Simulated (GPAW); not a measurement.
# Ballistic transport through ethene-1,2-dithiol between two Cu chains, from relaxation to T(E)

Aim: the conductance of ethene-1,2-dithiol between two Cu chains after relaxation, and whether geometry, basis or functional moves it most.

Program: GPAW 26.7.0. Level of theory: GPAW LCAO, PAW setups; relaxation of the junction within the symmetry of its start, lead ends held, in the first sound run; inputs show where later runs differ. Results are calculated unless marked as measured.

## (1) Set-up

The cell holds 18 atoms: 12 Cu, 2 S, 2 H and 2 C. Its edges and angles: a = 9.404 Å, b = 9.000 Å, c = 32.112 Å, α = 90.0°, β = 90.0°, γ = 90.0°. Regions: left lead, 6 atoms (6 Cu); channel, 6 atoms (2 S, 2 H and 2 C); right lead, 6 atoms (6 Cu). Vacuum lies along a and b. The structure is stacked along c, and the current runs across the ab planes.

## (2) Relaxation

Transmission follows bond lengths closely, so the atoms between the held lead ends are relaxed first, within whatever symmetry the start has.

run.py

```python
import json
from ase import Atoms
from ase.constraints import FixAtoms
from ase.optimize import BFGS
from gpaw import GPAW, FermiDirac

device = Atoms(
    ['Cu', 'Cu', 'Cu', 'Cu', 'Cu', 'Cu', 'S', 'H', 'C', 'C', 'H', 'S', 'Cu', 'Cu', 'Cu', 'Cu', 'Cu', 'Cu'],
    positions=[
        [4.70177, 4.50000, 1.15000],
        [4.70177, 4.50000, 3.45000],
        [4.70177, 4.50000, 5.75000],
        [4.70177, 4.50000, 8.05000],
        [4.70177, 4.50000, 10.35000],
        [4.70177, 4.50000, 12.65000],
        [3.25000, 4.50000, 14.44680],
        [6.02055, 4.50000, 15.25483],
        [4.03562, 4.50000, 15.98914],
        [5.36792, 4.50000, 16.12263],
        [3.38298, 4.50000, 16.85695],
        [6.15353, 4.50000, 17.66498],
        [4.70177, 4.50000, 19.46178],
        [4.70177, 4.50000, 21.76178],
        [4.70177, 4.50000, 24.06178],
        [4.70177, 4.50000, 26.36178],
        [4.70177, 4.50000, 28.66178],
        [4.70177, 4.50000, 30.96178]],
    cell=[[9.40353, 0.0, 0.0], [0.0, 9.0, 0.0], [0.0, 0.0, 32.11178]],
    pbc=True)

device.set_constraint(FixAtoms([0, 1, 2, 3, 4, 13, 14, 15, 16, 17]))
device.calc = GPAW(mode='lcao', basis='dzp', xc='PBE', h=0.18,
                   kpts={'size': (1, 1, 3), 'gamma': True},
                   symmetry={'tolerance': 1e-3, 'extra_ids': [1, 1, 1, 1, 1, 0, 0, 0, 0, 0, 0, 0, 0, 1, 1, 1, 1, 1]},
                   occupations=FermiDirac(0.1), maxiter=250,
                   mixer=dict(beta=0.1, nmaxold=8, weight=100.0),
                   convergence=dict(density=0.0001), txt='relax.txt')
path = []
opt = BFGS(device, maxstep=0.15)
opt.attach(lambda: path.append((device.get_potential_energy(), device.positions.tolist(), device.get_forces().tolist())))
relaxed = bool(opt.run(fmax=0.05, steps=50))
json.dump(dict(relaxed=relaxed, path=path, positions=device.positions.tolist(), moments=device.get_magnetic_moments().tolist(),
               forces=device.get_forces(apply_constraint=False).tolist()), open('result.json', 'w'))
```

Command:

```
$ OMP_NUM_THREADS=1 OPENBLAS_NUM_THREADS=1 python run.py
```

The log of the run:

```text
Step          Energy          fmax
BFGS:    0      -45.991727        2.670943
BFGS:    1      -46.143466        0.910912
BFGS:    2      -46.200748        0.704470
BFGS:    3      -46.249866        0.541610
BFGS:    4      -46.265337        0.450108
BFGS:    5      -46.277754        0.324502
BFGS:    6      -46.291499        0.270649
BFGS:    7      -46.298509        0.256515
BFGS:    8      -46.305631        0.195796
BFGS:    9      -46.311306        0.195085
BFGS:   10      -46.314372        0.140675
BFGS:   11      -46.316868        0.123363
BFGS:   12      -46.318329        0.112114
BFGS:   13      -46.321068        0.206672
BFGS:   14      -46.323411        0.168020
BFGS:   15      -46.326293        0.136052
BFGS:   16      -46.327330        0.131027
BFGS:   17      -46.329580        0.166712
BFGS:   18      -46.333338        0.334709
BFGS:   19      -46.339334        0.554465
BFGS:   20      -46.350469        0.574442
BFGS:   21      -46.361895        0.552948
BFGS:   22      -46.378437        0.463511
BFGS:   23      -46.402802        0.555747
BFGS:   24      -46.411308        0.408585
BFGS:   25      -46.421405        0.027915
```

Elapsed: 10 min, on 1 thread of Arm Neoverse V2, shared host; peak memory 1.4 GiB.

Relaxation path (22 of 26):

```tsv
step	energy less that of the first step (eV)	largest force (eV/Å)
1	0.0000	2.6709
2	-0.1514	0.9109
3	-0.2096	0.7045
5	-0.2767	0.4501
6	-0.2892	0.3245
7	-0.3029	0.2706
8	-0.3095	0.2565
9	-0.3165	0.1958
11	-0.3253	0.1407
12	-0.3276	0.1234
13	-0.3297	0.1121
14	-0.3326	0.2067
15	-0.3348	0.1680
16	-0.3378	0.1361
18	-0.3410	0.1667
19	-0.3450	0.3347
20	-0.3524	0.5545
21	-0.3668	0.5744
22	-0.3857	0.5529
24	-0.4300	0.5557
25	-0.4379	0.4086
26	-0.4483	0.0279
```

The atoms that moved most (Å):

```tsv
atom	dx	dy	dz	length
Cu13	0.714	0.000	0.036	0.715
Cu6	-0.714	0.000	-0.036	0.715
S7	-0.214	0.000	0.122	0.246
S12	0.214	0.000	-0.122	0.246
H11	0.011	0.000	0.062	0.063
H8	-0.011	0.000	-0.062	0.063
C10	0.028	0.000	-0.001	0.028
C9	-0.028	0.000	0.001	0.028
```

The relaxation lowered the energy of the cell by 0.448 eV (energies extrapolated to zero smearing; the optimiser's log prints free energies). The largest force left on a free atom is 0.028 eV/Å.

## (3) Double-zeta polarised basis

Localised orbitals split the wire into layers that couple to their neighbours alone, which is what the Green's function method needs; double zeta with polarisation is the usual level for numbers.

This step: GPAW LCAO, PAW setups; Landauer transmission from Green's functions with principal layers (ASE), zero bias (GPAW 26.7.0).

run.py

```python
import json
import numpy as np
from ase import Atoms
from ase.transport.calculators import TransportCalculator
from gpaw import GPAW, FermiDirac
from gpaw.lcao.tools import get_lcao_hamiltonian
from scipy.linalg import eigh

# The junction with lead layers at both ends, along the third cell vector
device = Atoms(
    ['Cu', 'Cu', 'Cu', 'Cu', 'Cu', 'Cu', 'S', 'H', 'C', 'C', 'H', 'S', 'Cu', 'Cu', 'Cu', 'Cu', 'Cu', 'Cu'],
    positions=[
        [4.70177, 4.50000, 1.15000],
        [4.70177, 4.50000, 3.45000],
        [4.70177, 4.50000, 5.75000],
        [4.70177, 4.50000, 8.05000],
        [4.70177, 4.50000, 10.35000],
        [3.98772, 4.50000, 12.61376],
        [3.03629, 4.50000, 14.56924],
        [6.00910, 4.50000, 15.19257],
        [4.00737, 4.50000, 15.98982],
        [5.39617, 4.50000, 16.12195],
        [3.39443, 4.50000, 16.91921],
        [6.36724, 4.50000, 17.54254],
        [5.41582, 4.50000, 19.49802],
        [4.70177, 4.50000, 21.76178],
        [4.70177, 4.50000, 24.06178],
        [4.70177, 4.50000, 26.36178],
        [4.70177, 4.50000, 28.66178],
        [4.70177, 4.50000, 30.96178]],
    cell=[[9.40353, 0.0, 0.0], [0.0, 9.0, 0.0], [0.0, 0.0, 32.11178]],
    pbc=True)

# One principal layer of the lead: the first 3 atoms of the device
lead = Atoms(
    ['Cu', 'Cu', 'Cu'],
    positions=[
        [4.70177, 4.50000, 1.15000],
        [4.70177, 4.50000, 3.45000],
        [4.70177, 4.50000, 5.75000]],
    cell=[[9.40353, 0.0, 0.0], [0.0, 9.0, 0.0], [0.0, 0.0, 6.9]],
    pbc=True)

settings = dict(mode='lcao', basis='dzp', xc='PBE', h=0.2,
                occupations=FermiDirac(0.1), maxiter=250,
                mixer=dict(beta=0.1, nmaxold=8, weight=100.0),
                convergence=dict(density=0.0001))
energies = np.arange(-2, 2 + 1e-9, 0.025)
eta = 0.0001
n1, n2 = 1, 1
# k and -k transmit alike, so half of the mesh across the current serves
mesh = [(i, j) for i in range(n1) for j in range(n2) if (i, j) <= (-i % n1, -j % n2)]
weights = np.array([1 if (i, j) == (-i % n1, -j % n2) else 2 for i, j in mesh]) / (n1 * n2)

# [... helper functions left out ...]
fermi_lead = ground_state(lead, (1, 1, 16), 'lead.txt')
fermi_device = ground_state(device, (1, 1, 3), 'device.txt')
# [... loop over the mesh left out, but for ...]
        # Shift the lead onto the potential of the device's first layer
        shift = ((H[:, 0, 0] - H0[:, 0, 0]) / S0[0, 0]).real.mean()
# [...]
kT = 8.617333e-5 * 300
bias = [0.1, 0.2, 0.5, 1.0, 1.5, 2.0]
# [... integrals and printing left out ...]
```

The log of the run:

```text
basis functions: device 242, principal layer 45
Fermi level: lead -3.7165 eV, device -3.5979 eV; lead shifted by -0.0108 eV
largest coupling past the next layer 4.59e-05 eV, largest misfit of the first layer 0.042 eV
  E-E_F (eV)   T (one spin)  [channel counts left out]
    -2.000    2.0034e-03
    -1.975    1.5641e-03
    -1.950    1.1843e-03
    -1.925    8.5730e-04
    -1.900    5.7916e-04
    -1.875    3.4863e-04
    -1.850    1.6830e-04
    -1.825    4.6328e-05
    -1.800    8.0829e-08
    -1.775    6.3632e-05
    -1.750    3.0887e-04
    -1.725    8.1037e-02
    -1.700    3.9711e-01
    -1.675    8.4852e-01
    -1.650    1.0878e+00
    -1.625    1.1765e+00
[...]
1.825    7.1968e-03
     1.850    7.2799e-03
     1.875    7.3638e-03
     1.900    7.4485e-03
     1.925    7.5339e-03
     1.950    7.6200e-03
     1.975    7.7068e-03
     2.000    7.7943e-03
conductance at 300 K: 0.004229 G0 a cell; thermopower 19.97 uV/K
current from the zero-bias T(E) at 0.1 V: 0.033679 uA
current from the zero-bias T(E) at 0.2 V: 0.077495 uA
current from the zero-bias T(E) at 0.5 V: 0.64287 uA
current from the zero-bias T(E) at 1.0 V: 2.3381 uA
current from the zero-bias T(E) at 1.5 V: 5.9233 uA
current from the zero-bias T(E) at 2.0 V: 9.1558 uA
```

Wall time 46 s (1 thread); peak memory 1.1 GiB.

This step gave:

```
conductance                                    : 0.004229 G₀
largest coupling past the next principal layer : 4.59e-5 eV
largest misfit of the first principal layer    : 0.04188 eV
shift that aligns the lead                     : -0.01082 eV
basis functions of the junction                : 242
basis functions of a principal layer           : 45
transmission at the Fermi level (one spin)     : 0.004075
```

One spin. The transmission, zone mean by energy, zero at the Fermi level:

```tsv
energy (eV)	transmission, zone mean
-2.000	0.00200
-1.800	8.1e-8
-1.625	1.18
-1.600	1.17
-1.400	1.08
-1.225	0.981
-1.200	0.543
-1.175	0.647
-1.000	0.175
-0.800	0.167
-0.600	0.235
-0.575	0.280
-0.400	0.0809
-0.200	0.0699
0.000	0.00408
0.200	0.00428
0.400	0.00437
0.600	0.00450
0.800	0.00472
1.000	0.00501
1.200	0.00542
1.400	0.00591
1.600	0.00648
1.800	0.00711
2.000	0.00779
```

Not self-consistent under bias; the bias window is split evenly. The current through one cell, from the zero-bias transmission by bias:

```tsv
bias (V)	current through one cell, from the zero-bias transmission (μA)
0.100	0.0337
0.200	0.0775
0.500	0.643
1.000	2.34
1.500	5.92
2.000	9.16
```

The transmission of the three most open eigenchannels by energy, zero at the Fermi level:

```tsv
energy (eV)	channel 1	channel 2	channel 3
-2.000	0.00200	0	0
-1.900	5.8e-4	0	0
-1.800	5.3e-8	2.8e-8	5.9e-11
-1.700	0.305	0.0896	0.00257
-1.600	0.709	0.451	0.00977
-1.500	0.894	0.136	0.0299
-1.400	0.981	0.0629	0.0396
-1.300	0.772	0.0685	0.0237
-1.200	0.393	0.131	0.00918
-1.100	0.165	0.118	0.0326
-1.000	0.119	0.0335	0.0191
-0.900	0.118	0.0162	0.0106
-0.800	0.147	0.0104	0.00727
-0.700	0.150	0.00608	0.00601
-0.600	0.221	0.00699	0.00498
-0.500	0.0480	0.00401	0.00324
-0.400	0.0741	0.00367	0.00261
-0.300	0.0744	0.00379	0.00147
-0.200	0.0671	0.00277	4.2e-5
-0.100	0.00384	1.7e-10	0
0.000	0.00408	2.1e-12	0
0.100	0.00421	0	0
0.200	0.00428	0	0
0.300	0.00433	0	0
0.400	0.00437	0	0
0.500	0.00443	0	0
0.600	0.00450	0	0
0.700	0.00458	0	0
0.800	0.00472	0	0
0.900	0.00485	0	0
1.000	0.00501	0	0
1.100	0.00520	0	0
1.200	0.00542	0	0
1.300	0.00566	0	0
1.400	0.00591	0	0
1.500	0.00619	0	0
1.600	0.00648	0	0
1.700	0.00679	0	0
1.800	0.00711	0	0
1.900	0.00745	0	0
2.000	0.00779	0	0
```

Couplings past the next layer reach 4.6e-5 eV, small enough to drop; the matrix elements of the cell's first layer differ from the bulk lead's by up to 0.042 eV. That layer keeps its own values in the calculation, and only beyond it is the lead taken as perfect. The Fermi levels of lead and junction count from different zeros of potential, one for each periodic cell; with both set to zero, the small remaining shift is what aligns them. By hand: G = 0.004229 × 77.48 μS = 0.328 μS, a resistance of 3052 kΩ; at 0.1 V a linear junction would pass 0.0328 μA, and the integral over the bias window gives 0.0337 μA.

## (4) GPAW, szp: basis = "szp(dzp)"

One radial function a shell plus polarisation makes the matrices smaller; the question is what that costs.

Edit run.py of step 3 so:

```diff
@@ -43,3 +43,3 @@
 
-settings = dict(mode='lcao', basis='dzp', xc='PBE', h=0.2,
+settings = dict(mode='lcao', basis='szp(dzp)', xc='PBE', h=0.2,
                 occupations=FermiDirac(0.1), maxiter=250,
```

The log of the run:

```text
basis functions: device 152, principal layer 27
Fermi level: lead -3.7548 eV, device -3.7305 eV; lead shifted by -0.0029 eV
largest coupling past the next layer 4.61e-05 eV, largest misfit of the first layer 0.042 eV
  E-E_F (eV)   T (one spin)  [channel counts left out]
    -2.000    1.8979e-03
    -1.975    1.4334e-03
    -1.950    1.0454e-03
    -1.925    7.2391e-04
    -1.900    4.6213e-04
    -1.875    2.5650e-04
    -1.850    1.0718e-04
    -1.825    1.9152e-05
    -1.800    4.4632e-06
    -1.775    8.6458e-05
    -1.750    3.0756e-04
    -1.725    5.6004e-02
    -1.700    1.9567e-01
    -1.675    4.3259e-01
    -1.650    7.4357e-01
    -1.625    9.9627e-01
[...]
1.825    6.0967e-03
     1.850    6.1719e-03
     1.875    6.2480e-03
     1.900    6.3249e-03
     1.925    6.4026e-03
     1.950    6.4812e-03
     1.975    6.5606e-03
     2.000    6.6408e-03
conductance at 300 K: 0.003696 G0 a cell; thermopower 79.25 uV/K
current from the zero-bias T(E) at 0.1 V: 0.031889 uA
current from the zero-bias T(E) at 0.2 V: 0.096005 uA
current from the zero-bias T(E) at 0.5 V: 1.0179 uA
current from the zero-bias T(E) at 1.0 V: 3.1136 uA
current from the zero-bias T(E) at 1.5 V: 6.7435 uA
current from the zero-bias T(E) at 2.0 V: 10.26 uA
```

Elapsed: 43 s, on 1 thread; peak memory 1.1 GiB.

Numbers from this step:

* conductance: 0.003696 G₀
* largest coupling past the next principal layer: 4.61e-5 eV
* largest misfit of the first principal layer: 0.04249 eV
* shift that aligns the lead: -0.002905 eV
* basis functions of the junction: 152
* basis functions of a principal layer: 27
* transmission at the Fermi level (one spin): 0.003108

One spin. Table of transmission, zone mean by energy, zero at the Fermi level:

energy (eV), log10 transmission, zone mean and a bar from the least value:
```
   -2.000       -2.7 ###############
   -1.800       -5.4 
   -1.600        0.0 ##############################
   -1.575        0.1 ##############################
   -1.400        0.0 ##############################
   -1.200       -0.1 #############################
   -1.150       -0.2 #############################
   -1.000       -0.6 ##########################
   -0.800       -0.8 #########################
   -0.600       -0.7 ##########################
   -0.550       -0.6 ##########################
   -0.400       -1.0 ########################
   -0.250       -0.9 ########################
   -0.200       -1.0 ########################
    0.000       -2.5 ################
    0.200       -2.5 ################
    0.400       -2.5 ################
    0.600       -2.4 ################
    0.800       -2.4 ################
    1.000       -2.4 ################
    1.200       -2.3 #################
    1.400       -2.3 #################
    1.600       -2.3 #################
    1.800       -2.2 #################
    2.000       -2.2 ##################
```

Not self-consistent under bias; the bias window is split evenly. Current through one cell, from the zero-bias transmission against bias:

```tsv
bias (V)	current through one cell, from the zero-bias transmission (μA)
0.100	0.0319
0.200	0.0960
0.500	1.02
1.000	3.11
1.500	6.74
2.000	10.3
```

Table of transmission of the three most open eigenchannels by energy, zero at the Fermi level:

```tsv
energy (eV)	channel 1	channel 2	channel 3
-2.000	0.00190	0	0
-1.800	4.5e-6	3.7e-10	3.0e-11
-1.600	0.756	0.353	0.0114
-1.400	0.982	0.0531	0.0467
-1.200	0.514	0.319	0.00870
-1.000	0.126	0.0635	0.0330
-0.800	0.132	0.0128	0.0104
-0.600	0.167	0.00866	0.00472
-0.400	0.0854	0.00387	0.00324
-0.200	0.106	0.00222	1.4e-5
0.000	0.00311	2.8e-11	0
0.200	0.00329	0	0
0.400	0.00344	0	0
0.600	0.00362	0	0
0.800	0.00386	0	0
1.000	0.00416	0	0
1.200	0.00452	0	0
1.400	0.00496	0	0
1.600	0.00546	0	0
1.800	0.00602	0	0
2.000	0.00664	0	0
```

The conductance, 0.00370 G₀, lies 13 % below that of the dzp run.

## (5) GPAW, sz: basis = "sz(dzp)"

The minimal basis is the cheapest rung: no second zeta and no polarisation.

Edit run.py of step 4 so:

```diff
@@ -43,3 +43,3 @@
 
-settings = dict(mode='lcao', basis='szp(dzp)', xc='PBE', h=0.2,
+settings = dict(mode='lcao', basis='sz(dzp)', xc='PBE', h=0.2,
                 occupations=FermiDirac(0.1), maxiter=250,
```

The log of the run:

```text
basis functions: device 90, principal layer 18
Fermi level: lead -3.5535 eV, device -3.5773 eV; lead shifted by -0.0187 eV
largest coupling past the next layer 4.64e-05 eV, largest misfit of the first layer 0.025 eV
  E-E_F (eV)   T (one spin)  [channel counts left out]
    -2.000    1.6376e-03
    -1.975    1.0822e-03
    -1.950    6.4584e-04
[...]
1.975    1.0312e-02
     2.000    1.0528e-02
conductance at 300 K: 0.0037697 G0 a cell; thermopower 67.57 uV/K
current from the zero-bias T(E) at 0.1 V: 0.031875 uA
current from the zero-bias T(E) at 0.2 V: 0.092084 uA
current from the zero-bias T(E) at 0.5 V: 1.006 uA
current from the zero-bias T(E) at 1.0 V: 2.8952 uA
current from the zero-bias T(E) at 1.5 V: 5.1205 uA
current from the zero-bias T(E) at 2.0 V: 7.4352 uA
```

Wall time 35 s (1 thread); peak memory 0.99 GiB.

Numbers from this step:

```yaml
conductance: 0.003770 G₀
largest_coupling_past_the_next_principal_layer: 4.64e-5 eV
largest_misfit_of_the_first_principal_layer: 0.02535 eV
shift_that_aligns_the_lead: -0.01871 eV
basis_functions_of_the_junction: 90
basis_functions_of_a_principal_layer: 18
transmission_at_the_fermi_level_one_spin: 0.003297
```

One spin. Table of transmission, zone mean by energy, zero at the Fermi level:

energy (eV), log10 transmission, zone mean and a bar from the least value:
```
   -2.000       -2.8 #########
   -1.900       -4.0 
   -1.800       -2.5 ###########
   -1.700        0.0 #############################
   -1.650        0.1 ##############################
   -1.600        0.0 #############################
   -1.500        0.0 #############################
   -1.475        0.0 ##############################
   -1.400       -0.1 #############################
   -1.300        0.0 ##############################
   -1.225        0.0 #############################
   -1.200       -0.1 #############################
   -1.100       -0.5 #########################
   -1.000       -0.8 #######################
   -0.900       -1.0 ######################
   -0.800       -1.0 ######################
   -0.700       -1.0 ######################
   -0.600       -1.0 ######################
   -0.500       -0.8 ########################
   -0.400       -1.1 #####################
   -0.300       -1.0 ######################
   -0.200       -1.0 ######################
   -0.150       -0.9 #######################
   -0.100       -2.5 ###########
    0.000       -2.5 ###########
    0.100       -2.5 ###########
    0.200       -2.5 ###########
    0.300       -2.4 ###########
    0.400       -2.4 ###########
    0.500       -2.4 ############
    0.600       -2.4 ############
    0.700       -2.4 ############
    0.800       -2.4 ############
    0.900       -2.3 ############
    1.000       -2.3 ############
    1.100       -2.3 #############
    1.200       -2.2 #############
    1.300       -2.2 #############
    1.400       -2.2 #############
    1.500       -2.2 #############
    1.600       -2.1 ##############
    1.700       -2.1 ##############
    1.800       -2.0 ##############
    1.900       -2.0 ###############
    2.000       -2.0 ###############
```

The conductance, 0.00377 G₀, lies 11 % below that of the dzp run.

(Part 1 of 2 ends here.)

[Logs are printed without paths, hosts, clocks, repeated set-up lines and the standing remarks that a program may print on its own settings, such as how far it seeks lower states.]

[Hosts, paths, dates, database ids (printed as entryN), source tags and the programs' standing remarks are cut or masked in the printed files.]
